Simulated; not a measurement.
# λ, α²F and ρ(T) of CoRe in the Bh ordering, part 2 of 5

Each step names its level of theory.

So far. Step 3 (Rough relaxation): The largest force is now zero by symmetry and the largest stress component 0.10 GPa. Step 4 (Relaxing cell and atoms): The largest force is now zero by symmetry and the largest stress component 0.018 GPa.

The structure was built from a prototype and need not be the compound's stable phase.

### 5. Tight relaxation

Level of this step: DFT PBEsol, scalar-relativistic, plane waves, PAW.

No force is left; the cell is relaxed once more with another smearing and tight thresholds.

File input.yaml:

```yaml
crystal:
  lattice:
    - [2.646468788, -2.9017e-06, 0.0]
    - [-1.323231881, 2.2919106516, 0.0]
    - [0.0, 0.0, 4.0940942599]
  atoms:
    - { symbol: Co, position: [0.3333333333, 0.6666666667, 0.25] }
    - { symbol: Re, position: [0.6666666667, 0.3333333333, 0.75] }
kpoints:
  mp_grid: { grid: [12, 12, 8] }
hamiltonian:
  xc: pbesol
scf:
  occupations: { method: methfessel_paxton, width: 0.2 }
output:
  forces: true
  stress: true
  eigenvalues: true
  write_density: true
  write_potential: true
  elf: true
  volumetric_format: npy
relax:
  adjacent_minimum: "off"
  f_tol: 0.001
  max_steps: 60
  cell: { stress_tol: 0.01 }
```

Run with:

```sh
dft run input.yaml --threads 4 --pin off --max-ram 8192MiB --backend cpu --events-out ev --progress --plain --runs-dir out
```

Numbers of over 12 decimals in the logs are rounded to 6 here.

Output:

```text
[the first part of the log is left out]
  E_xc         = -560.421558
  E_vxc        = -510.402070  (∫ρ·V_xc dr)
  E_paw        = -10012.752672  (= ΣΔE_a)
  E_vpaw       = -631.690429  (= ΣTr[D̂ρ^β])
  E_aug_tail   = -0.000053  (compensation charges beyond the density's cutoff)
  E_ewald      = -4603.771049
  E_core_change = 0.421681  (= ΣΔE_core)
  E_smearing   = 0.001790  (= −TS)
  E_closure    = 0.000000  (closes the sum)
  Σ components = -15830.141822   (vs F -15830.141822, Δ=0.00e0)
[...]
--- Stress (GPa, compression-positive) ---
        0.000883      -0.000000       0.000000
       -0.000000       0.000883      -0.000000
        0.000000      -0.000000       0.005506
  P = ⅓ Tr σ = 0.0024 GPa (0.024 kbar)
--- Band table (eV; the first three rows and the last of 95) ---
[...]
--- Relaxed structure (3 steps of the walk, 3 accepted, 1 SCFs on fresh bases) ---
[...]
cell:  # Å, volume = 24.8277 Å³
    - [2.646111, -2.901338622182684e-6, 0]
    - [-1.323053, 2.291601, 0]
    - [0, 0, 4.094403]
  atoms:
    - { symbol: Co, position: [0.333333, 0.666667, 0.25] }
    - { symbol: Re, position: [0.666667, 0.333333, 0.75] }
```

The job ended after 5.1 s (4 threads of Arm Neoverse V2, shared host; peak memory 0.39 GiB).

Little changed from the start: no atom moved by 0.005 Å and no cell edge by 0.1 %.

Numbers from this step:

```yaml
pressure: 0.002424 GPa
volume_per_atom: 12.41 Å³
```

ELF in the ac plane at fractional y = 0.333, with atoms of Re within 0.2 Å of it. It is the smooth field of the valence electrons, not physical close to the nuclei.

Ten even steps from '_' (0.15) to '@' (0.74):
```
::------::....::==++==--::..
..::----::..--**%%@@@@##++::
..::----..::**%%@@@@@@@@%%==
--::----::==%%@@%%**##@@@@**
--::----::++%%@@**::--%%@@##
--::----::==%%@@##==++%%@@##
::::----..--##@@@@%%%%@@@@++
..::----....==##@@@@@@@@**--
..::----::....==**####++--..
::--------::....::--::::....
--::::::::--::::......::::--
..______..::------::------::
____________..::--------::..
______________..::----::..__
______________..::::::::____
____....______..::::::..____
______________..::::::::..__
____________..::--------::__
..________..::------------::
::........::----::::::::----
----::::--::::............::
```
Columns run along a (2.6 Å), rows up along c (4.1 Å). Atoms in or near the plane, at fractional coordinates: Re at (0.67, 0.75).

Electrostatic potential energy in the ac plane at fractional y = 0.333, with atoms of Re within 0.2 Å of it. With pseudopotentials it is smooth inside the atoms' cores, unlike the true potential.

Ten even steps from '0' (-51 eV) to '9' (24 eV):
```
99999987655678
89999864322357
78998742100135
68998631000014
68998520000013
68998520000013
78998631000024
89998753211246
89999876444568
99999988777789
99999999988999
99999999999999
98888999999999
87778899999999
87667899999999
87667899999999
87777899999999
98888999999999
99999999999999
99999999999999
99999998888889
```
Columns run along a (2.6 Å; values clipped at the 3rd and 97th percentile), rows up along c (4.1 Å). Atoms in or near the plane, at fractional coordinates: Re at (0.67, 0.75).

Valence density in the ac plane at fractional y = 0.333, with atoms of Re within 0.2 Å of it. It is the smooth field of the valence electrons, not physical close to the nuclei.

Values in e/Å³, 21 rows by 14 columns:
```
0.4 0.4 0.3 0.3 0.4 0.5 0.6 0.9 1.3 1.5 1.4 1.1 0.8 0.5
0.6 0.4 0.4 0.4 0.4 0.6 1.1 1.9 2.9 3.5 3.3 2.6 1.6 0.9
0.8 0.5 0.4 0.4 0.6 1.0 2.0 3.6 5.2 5.9 5.8 4.7 3.0 1.6
1.1 0.6 0.5 0.5 0.7 1.4 3.0 5.2 6.7 7.0 6.9 6.3 4.5 2.4
1.3 0.7 0.5 0.5 0.8 1.7 3.6 5.9 6.9 6.6 6.7 6.8 5.2 2.8
1.2 0.6 0.5 0.5 0.8 1.6 3.4 5.7 6.9 6.8 6.9 6.6 5.0 2.7
0.9 0.6 0.5 0.5 0.6 1.2 2.5 4.5 6.1 6.7 6.6 5.7 3.8 2.0
0.7 0.5 0.4 0.4 0.5 0.8 1.5 2.7 4.0 4.8 4.6 3.6 2.3 1.2
0.5 0.4 0.4 0.4 0.4 0.5 0.8 1.3 1.9 2.3 2.2 1.7 1.1 0.7
0.4 0.3 0.3 0.3 0.4 0.4 0.5 0.7 0.8 1.0 0.9 0.8 0.6 0.5
0.3 0.3 0.3 0.3 0.3 0.4 0.4 0.4 0.5 0.5 0.5 0.5 0.4 0.4
0.4 0.4 0.4 0.4 0.4 0.4 0.3 0.3 0.3 0.3 0.3 0.3 0.3 0.3
0.4 0.5 0.6 0.5 0.5 0.4 0.4 0.3 0.3 0.3 0.3 0.3 0.3 0.4
0.5 0.7 0.9 0.9 0.7 0.5 0.4 0.3 0.3 0.3 0.3 0.3 0.3 0.4
0.6 1.0 1.3 1.2 0.9 0.6 0.4 0.3 0.3 0.3 0.3 0.3 0.3 0.4
0.7 1.1 1.4 1.3 1.0 0.6 0.4 0.3 0.3 0.3 0.3 0.3 0.3 0.4
0.6 0.9 1.1 1.1 0.8 0.6 0.4 0.3 0.3 0.3 0.3 0.3 0.3 0.4
0.5 0.6 0.7 0.7 0.6 0.5 0.4 0.3 0.3 0.3 0.3 0.3 0.3 0.4
0.4 0.4 0.4 0.4 0.4 0.4 0.3 0.3 0.3 0.3 0.3 0.3 0.3 0.3
0.3 0.3 0.3 0.4 0.4 0.4 0.4 0.4 0.4 0.4 0.4 0.4 0.4 0.4
0.4 0.3 0.3 0.3 0.3 0.4 0.4 0.5 0.6 0.7 0.6 0.6 0.5 0.4
```
Columns run along a (2.6 Å), rows up along c (4.1 Å). Atoms in or near the plane, at fractional coordinates: Re at (0.67, 0.75).

The largest force is now zero by symmetry and the largest stress component 0.0055 GPa, small enough for phonons.

### 6. Lattice stability: q 2×2×1, k 8×8×4

Before any scattering is computed, the phonons show whether the structure is a minimum.

File input.yaml:

```yaml
crystal:
  lattice:
    - [2.6461107208, -2.9013e-06, 0.0]
    - [-1.3230528478, 2.2916005561, 0.0]
    - [0.0, 0.0, 4.0944028294]
  atoms:
    - { symbol: Co, position: [0.3333333333, 0.6666666667, 0.25] }
    - { symbol: Re, position: [0.6666666667, 0.3333333333, 0.75] }
kpoints:
  mp_grid: { grid: [8, 8, 4] }
hamiltonian:
  xc: pbesol
scf:
  occupations: { method: methfessel_paxton, width: 0.2 }
output:
  eigenvalues: true
phonons:
  method: dfpt
  qmesh: [2, 2, 1]
  temperatures: { t_max: 1000, t_step: 50 }
  qpath:
    path:
      - [[0.0, 0.0, 0.0], [0.5, 0.0, 0.0], [0.33333333, 0.33333333, 0.0], [0.0, 0.0, 0.0], [0.0, 0.0, 0.5], [0.5, 0.0, 0.5], [0.33333333, 0.33333333, 0.5], [0.0, 0.0, 0.5]]
      - [[0.5, 0.0, 0.5], [0.5, 0.0, 0.0]]
      - [[0.33333333, 0.33333333, 0.5], [0.33333333, 0.33333333, 0.0]]
    npoints: 10
```

Output:

```text
[...]
Crystal: 2 atoms, lattice volume = 24.828 Å³
Basis set: ecut = 420 eV, 487 PW (Γ), exchange–correlation on 36×36×60 points (8 copies of the dense FFT grid, shifted against one another)
Bands: 20, of which v1, the nominal top of the filled ones, is band 16 counted from 1 (15 counted from 0)
Symmetry: 12 space group operations
k-points: 30 of 256 (time reversal used)
[...]
SCF iter   1: F=—  HF=-15830.152573 eV  |F-HF|=—  |Δ(HF+E_count)|=         —  Δρ=5.26e-2  dr2=5.38e-1  ethr=1.77e-3  ⟨swp⟩=4.3  Hψ=2267  notcnv=0
[...]
SCF iter   9: F=-15830.122361 eV  HF=-15830.122361 eV  |F-HF|=0.00e0  |Δ(HF+E_count)|=  1.82e-11  S|Δr|=    0.00e0  Δρ=4.22e-7  dr2=7.59e-12  ethr=1.00e-12  ⟨swp⟩=5.0  Hψ=2972  notcnv=0
SCF 1 converged in 9 iterations: F = -15830.122361 eV  dr2 = 7.59e-12
[...]
phonons: the bands overlap, so this run is a metal and interpolates without the dipole-dipole term. If the crystal is really an insulator or semiconductor, its LO-TO splitting is missing
NSCF: frozen V_eff on 30 k-points
[...]
DFPT response loops at q = (0, 0, 0) (fractional): preconditioner auto → Kerker (q_TF=auto, 2.846 Å⁻¹) (partly filled bands, converged f_vac=0.000); β = 1.00, the filter's whole step (`scf.mixing.beta` (0.50) is not read by the response loops under this deck's `scf.mixing.preconditioner`; to damp them name `kerker` or `kerker_dos`, under which they read `scf.mixing.beta`, and type it under 1.00, their step now; both keys bind the ground state too); Broyden in place of MSR1
[...]
SCF converged after 9 iterations
Stability not checked: this state was not tested for a lower state beside it, because cold or Methfessel-Paxton smearing, or corrected tetrahedra, fill the levels in a way that the test cannot read (fill_not_monotonic; see scf.lower_state_search)
Free energy (F): -15830.122361 eV
[...]
Internal energy: -15830.120325 eV  (E = F + TS)
E sigma→0 (E₀):  -15830.121852 eV
Entropy (-TS):   -0.002036 eV (-1.018 meV/atom)
Fermi energy:    22.531077 eV
[...]
--- Band table (eV; the first three rows and the last of 30) ---
  k-point 0: bands = [... 12 lower, 20.7433, 21.1672, 21.1672, 21.2206, 21.2206, 23.0512, 24.9289, 24.9289]
  k-point 1: bands = [... 12 lower, 20.4690, 20.8843, 20.8843, 21.3522, 21.9167, 21.9167, 24.9391, 24.9391]
  k-point 2: bands = [... 12 lower, 20.1018, 20.1898, 20.6160, 20.6160, 22.4464, 22.4464, 24.8819, 24.8819]
  k-point 29: bands = [... 12 lower, 20.0909, 20.2904, 21.8322, 21.8382, 22.8259, 24.7324, 27.1109, 31.3354]
--- Phonons (Γ-DFPT): 4 representative perturbations + reference (Σ response iterations 12) ---
  ASR residual: 1.306e-4 → 0.000e0 eV/Å²; symmetrization residual: 1.597e-6 eV/Å²
  ASR residual per site (eV/Å²): 4.83e-5 1.31e-4
  Γ frequencies (cm⁻¹): 0.00 0.00 0.00 169.66 169.66 259.06
--- Phonons (arbitrary-q DFPT): 2 irreducible q on the 2×2×1 mesh ---
  q = [0.0000, 0.0000, 0.0000] (star 1, of the zone-centre solve; hermiticity 2.88e-7, symmetrization 7.23e-8): -0.00 0.00 0.00 169.66 169.66 259.06
  q = [0.0000, -0.5000, 0.0000] (star 3, 6 solved perturbations in 534 linear systems a pass and spin channel, the states on 102 of 256 k-point pairs; hermiticity 1.90e-7, symmetrization 1.10e-7): 80.38 115.59 166.99 203.34 222.63 249.20
  sum rule: each row above includes the acoustic sum rule's correction from the zone centre's row sums; it moved no ω² by more than (0.47 cm⁻¹)²
  mesh force constants: q→R imaginary residual 2.43e-18; ASR residual 1.306e-4 → 0.000e0 eV/Å²; symmetrization residual 1.776e-14 eV/Å²
  interpolated dispersion: 93 rows × 6 modes
  density of states and harmonic sums: on the 28×28×15 q-mesh, interpolated from the force constants of a 2×2×1 supercell (no non-analytic term)
  largest difference from the sums on the solved wave vectors: F 1.30e-1 eV, S 1.94e-4 and C_V 6.46e-5 eV/K
  zero-point energy: 0.061367 eV/cell   skipped modes (ω ≤ 0): 3   left out of the sums: 4.25e-5 of the cell's modes: C_V's classical limit lies that fraction below 3 k_B per atom; for a crystal, a wire or a layer, F and S can be off by more, and a phonons.interpolated_qmesh denser along its periods is the remedy for the sampling
```

Run time: 11 s. Hardware: 4 threads; peak memory 0.5 GiB; 41 s of CPU time.

Reading the cycles: dr2 is the Hartree energy of the density residual (eV), the measure of convergence; HF is the Harris–Foulkes estimate of the energy, which meets the free energy F at convergence.

Numbers from this step:

```
zero point energy                                                              : 0.06137 eV/cell
share of imaginary modes in the plain interpolation between solved wavevectors : 0
highest frequency, solved or plainly interpolated                              : 259.1 cm⁻¹
Debye temperature (second moment)                                              : 323 K
```

Solved on the 2×2×1 mesh alone; all other wavevectors are interpolated, and an axis with one point has no dispersion of its own. Phonon branches along the path, in cm⁻¹:

```csv
point,branch 1,branch 2,branch 3,branch 4,branch 5,branch 6
Γ,0,0,0,170,170,259
halfway,59,88,148,168,195,252
M,80,116,167,203,223,249
halfway,115,120,176,199,211,250
K,115,169,177,189,196,252
halfway,81,97,157,173,197,251
Γ,0,0,0,170,170,259
halfway,54,54,83,161,161,246
A,83,83,127,148,148,226
halfway,85,122,156,168,178,238
L,87,116,164,204,222,249
halfway,116,124,173,200,210,250
H,115,177,177,189,189,252
halfway,100,120,161,176,182,240
A,83,83,127,148,148,226
jump to L,87,116,164,204,222,249
halfway,84,116,165,204,222,249
M,80,116,167,203,223,249
jump to H,115,177,177,189,189,252
halfway,115,172,177,189,193,252
K,115,169,177,189,196,252
```

The phonon branches as a text plot (rows in cm⁻¹):

```
    254 |***********************          *******       *********
    243 |                       *     ****       ***
    232 |                        ** **              ***
    221 |      ***                 *     ***           ******
    211 |     *   **                        *
    200 |    * ***********              ******   *      *****  **
    189 |   * *     *** * *            **     *****          ****
    178 | **      ******** **         *      * **  **        ****
    167 |*********   *    ******      *  **** *  **  *  *****  **
    157 |           * *  *      **  *****       *  ****
    146 |                         ***                 **
    135 |          *   *  *                  *       *
    124 |   *                     ******         * *****
    113 |      **********        *      ***********   * *********
    103 |    **   *        *        *              *
     92 |  *             *         *     ***        ** **
     81 |      ***       **     * *******             ** ****
     70 | * ***            **    *
     59 |  *              *     *
     49 |   *              **
     38 |***                 * *
     27 | *                 ** *
     16 |*                   *
      5 |                     *
         Γ      M    K        Γ   A       L    H       A|L M|H  K
```

Lowest modes at the softest wavevector of the mesh. Modes at q = (0.500, 0.000, 0.000), with each element's share of the kinetic energy:

```csv
mode,frequency (cm⁻¹),Co %,Re %
1,80.4,5,95
2,115.6,0,100
3,167.0,95,5
4,203.3,98,2
5,222.6,2,98
6,249.2,100,0
```

Displacements in mode 1 (80.4 cm⁻¹), the largest set to 1, in the home cell:
```
Co1  0.24 -0.41  0.00
Re2  0.58 -1.00  0.00
```

Displacements in mode 6 (249.2 cm⁻¹), the largest set to 1, in the home cell:
```
Co1  0.00  0.00  1.00
Re2  0.00  0.00 -0.03
```

Among the solved wavevectors the lowest mode, translations apart, is 80.4 cm⁻¹, so these are real on this k mesh.

(Continued in part 3 of 5.)

[Logs are printed without paths, hosts, clocks, repeated set-up lines and the standing remarks that a program may print on its own settings, such as how far it seeks lower states.]

[Hosts, paths, dates, database ids (printed as entryN), source tags and the programs' standing remarks are cut or masked in the printed files.]
